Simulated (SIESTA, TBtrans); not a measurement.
# Transport through 9 layers of MgO(001) between ordered CoFe, Fe at both faces (100) leads (relaxed at zero bias, lead layers held), part 4 of 4

A study of how the conductance of 9 layers of MgO(001) between ordered CoFe, Fe at both faces (100) leads (relaxed at zero bias, lead layers held) changes with the level of theory. The current runs along the third cell vector; the first and last atoms are layers of the leads.

SIESTA 5.4.2 and TBtrans 5.4.2; PBE, numerical atomic orbitals (DZP), PseudoDojo norm-conserving files converted to PSML; other levels are named step by step (the session's first sound run).

So far, conductance (G₀): step 5 (transmission at zero bias, case PBE, DZP, periodic) 8.3e-7.

### Step 7. T(E) at 0 V, case basis SZP

This step: PBE, numerical atomic orbitals (SZP), PseudoDojo norm-conserving files converted to PSML; Hamiltonian of the periodic cell between leads' self-energies (TBtrans 5.4.2).

The input, TBT.fdf:

```
TS.Voltage 0 eV
TBT.HS DEV.TSHS
%block TBT.k
  18 0 0 0.0
  0 18 0 0.0
  0 0 1 0.0
%endblock TBT.k
%block TBT.Contour.line
  from -1.02 eV to 1.02 eV
  delta 0.04 eV
  method mid-rule
%endblock TBT.Contour.line
TBT.T.Bulk true
TBT.DOS.Gf true
TBT.T.Eig 0
TBT.Elecs.Eta 0.0001 eV
%include DEV.fdf
```

Run with:

```bash
$ OMP_NUM_THREADS=1 mpirun -n 4 tbtrans TBT.fdf > szp.tbt0.out
```

Log:

```text
[set-up: chosen lines alone; mixer, timer, moment and ruler lines and repeats of a warning are left out throughout]
                           *  WELCOME TO TBtrans  *
reinit: Reading from file TBT.fdf
reinit: System Label: DEV
tbt: Number of transport k-points = 164
tbt: Electronic temperature (reference)             =  300.0000 K
tbt: No applied bias
tbt:           >> Electrodes <<
tbt: >> Left
tbt:   Chemical shift                               =    0.000000 eV
tbt:   Electronic temperature                       =  300.000000 K
[...]
Left principal cell is perfect!
 Right principal cell is perfect!
Region (23): [A]-device
  [ 7 -- 29 ]
  [ 1 -- 6 ]
  [ 30 -- 35 ]
  [ 26 -- 29 ]
Region (4): [TRI] device region
tbt: [memory] sum of electrode and sparse: 8.450 MB
tbt: Estimated file size of DEV.TBT_UP.nc: 12.040 MB
[...]
Currents (ensure entire Fermi function window):
Left -> Right, V [V] / I [A]:  0.00000     V /  0.00000     A
Left -> Right, V [V] / P [W]:  0.00000     V /  0.00000     W
[...]
tbt: Estimated file size of DEV.TBT_DN.nc: 12.040 MB
[...]
Currents (ensure entire Fermi function window):
Left -> Right, V [V] / I [A]:  0.00000     V /  0.00000     A
Left -> Right, V [V] / P [W]:  0.00000     V /  0.00000     W
```

Wall time 3.1 min (4 MPI ranks of Arm Neoverse V2, shared host); peak memory 0.28 GiB.

Numbers from this step:

* transmission of spin up: 5.64e-6
* transmission of spin down: 1.78e-7
* open channels, spin up: 1.219
* open channels, spin down: 0.6681
* conductance: 2.94e-6 G₀
* conductance per area: 2.80e9 S/m²

Each spin. Table of transmission by energy, zero at the Fermi level:

```
energy (eV)      up     down
     -1.000  5.1e-8   1.9e-7
     -0.920  4.0e-6   1.6e-7
     -0.800  4.9e-6   1.4e-8
     -0.720  5.0e-6  2.8e-10
     -0.600  5.1e-6   4.5e-8
     -0.520  5.1e-6   3.8e-8
     -0.440  5.2e-6   6.1e-8
     -0.320  5.2e-6   1.4e-7
     -0.240  5.2e-6   1.6e-7
     -0.160  5.3e-6   3.7e-7
     -0.040  5.5e-6   2.6e-7
      0.000  5.6e-6   1.8e-7
      0.040  5.8e-6   1.6e-7
      0.160  6.2e-6   2.3e-7
      0.240  6.7e-6   2.1e-7
      0.320  7.3e-6   1.8e-7
      0.440  8.4e-6   1.1e-6
      0.520  9.5e-6   2.3e-7
      0.600  1.1e-5   7.7e-7
      0.720  1.4e-5   4.1e-7
      0.800  1.7e-5   1.1e-6
      0.920  2.3e-5   7.4e-6
      1.000  2.9e-5   2.4e-5
```

The conductance is 2.9e-6 G0, 3.5 times that of the case PBE, DZP, periodic. Per area that is a resistance of 358 Ω µm².

### Step 8. Levels compared

This step: transmission of one junction over levels of basis, functional and code, with cost (SIESTA post-processed).

The levels are set side by side. They share one geometry, unless a row names other leads, so they differ by the settings that each row names.

Times from shared hosts. Ladder, by row:

| level | program | T at E_F, sum over listed spins | conductance (G0) | r.m.s. of T(E) from the first row | core-minutes, all zero-bias steps |
| --- | --- | --- | --- | --- | --- |
| PBE, DZP, periodic | TBtrans | 1.64e-6 | 8.31e-7 | 0 | 117 |
| basis SZP | TBtrans | 5.81e-6 | 2.94e-6 | 1.07e-5 | 50.07 |

1e-10 stands for smaller values and for energies where a level's lead has no channel. The transmission by energy, zero at the Fermi level:

```
energy (eV)  PBE, DZP, periodic  basis SZP
     -1.000              1.7e-8     2.4e-7
     -0.960              1.1e-8     2.1e-6
     -0.880              1.3e-6     4.5e-6
     -0.840              2.0e-6     4.9e-6
     -0.800              1.8e-6     4.9e-6
     -0.720              1.7e-6     5.0e-6
     -0.680              1.6e-6     5.1e-6
     -0.640              1.6e-6     5.2e-6
     -0.560              1.5e-6     5.1e-6
     -0.520              1.5e-6     5.2e-6
     -0.440              1.5e-6     5.2e-6
     -0.400              1.5e-6     5.2e-6
     -0.360              1.5e-6     5.2e-6
     -0.280              1.5e-6     5.4e-6
     -0.240              1.5e-6     5.4e-6
     -0.200              1.5e-6     9.2e-6
     -0.120              1.6e-6     6.9e-6
     -0.080              1.9e-6     5.9e-6
     -0.040              1.6e-6     5.8e-6
      0.000              1.6e-6     5.8e-6
      0.040              1.7e-6     5.9e-6
      0.080              1.7e-6     6.1e-6
      0.120              1.7e-6     6.2e-6
      0.200              1.8e-6     6.7e-6
      0.240              1.9e-6     6.9e-6
      0.280              1.9e-6     7.1e-6
      0.360              2.1e-6     7.9e-6
      0.400              2.1e-6     8.2e-6
      0.440              2.2e-6     9.5e-6
      0.520              2.5e-6     9.8e-6
      0.560              2.6e-6     1.1e-5
      0.640              2.9e-6     1.2e-5
      0.680              3.1e-6     1.3e-5
      0.720              3.3e-6     1.4e-5
      0.800              5.2e-6     1.8e-5
      0.840              4.8e-6     2.1e-5
      0.880              5.0e-6     2.3e-5
      0.960              6.3e-6     3.8e-5
      1.000              7.0e-6     5.3e-5
```

### Step 9. Summary of results

| Property | Result |
| --- | --- |
| conductance, PBE, DZP, periodic | 8.3e-7 G₀ |
| conductance, basis SZP | 2.9e-6 G₀ |
| largest force component left on a free atom in the relaxation shown, at its settings | 0.0909 eV/Å |

The conductance is 8.3e-7 G0 by PBE, DZP, periodic and spans 8.3e-7 (PBE, DZP, periodic) to 2.9e-6 G0 (basis SZP) over the 2 levels of the ladder counted here; side tests aren't counted. So the choice decides the result. In the case PBE, DZP, periodic the junction passes 8.7e-5 % of what the lead's channels allow, which is tunnelling. Its spin polarisation (up − down)/(up + down) at the Fermi level is 99 %, and it runs from 64 to 100 % within 0.08 eV. Among rungs that give a conductance the cost spans 50 to 117 core-minutes on shared hosts, where costs within about 30 % count as alike and the number of cycles enters too; no other level comes within 10 % of the conductance by PBE, DZP, periodic. In the case PBE, DZP, periodic T(E), summed over spins, doesn't run one way near the Fermi level; it lies from 1.6e-6 to 1.9e-6 within 0.08 eV. The transverse mesh and the energy step were not refined, so the conductance is not shown to be converged. The barrier is strained to the lead's lattice, with one termination and registry; semilocal functionals give it too small a gap. Of the session's 8 records, 1 is not shown: repeated electrode runs and relaxations, cycles of the same form as earlier ones, some side tests of settings, or summaries that rest on unsound runs.

[Logs are printed without paths, hosts, clocks, repeated set-up lines and the standing remarks that a program may print on its own settings, such as how far it seeks lower states.]

[Hosts, paths, dates, database ids (printed as entryN), source tags and the programs' standing remarks are cut or masked in the printed files.]

[The hand estimate by Mott's formula is printed only where it lies within 25 % of the full integral.]
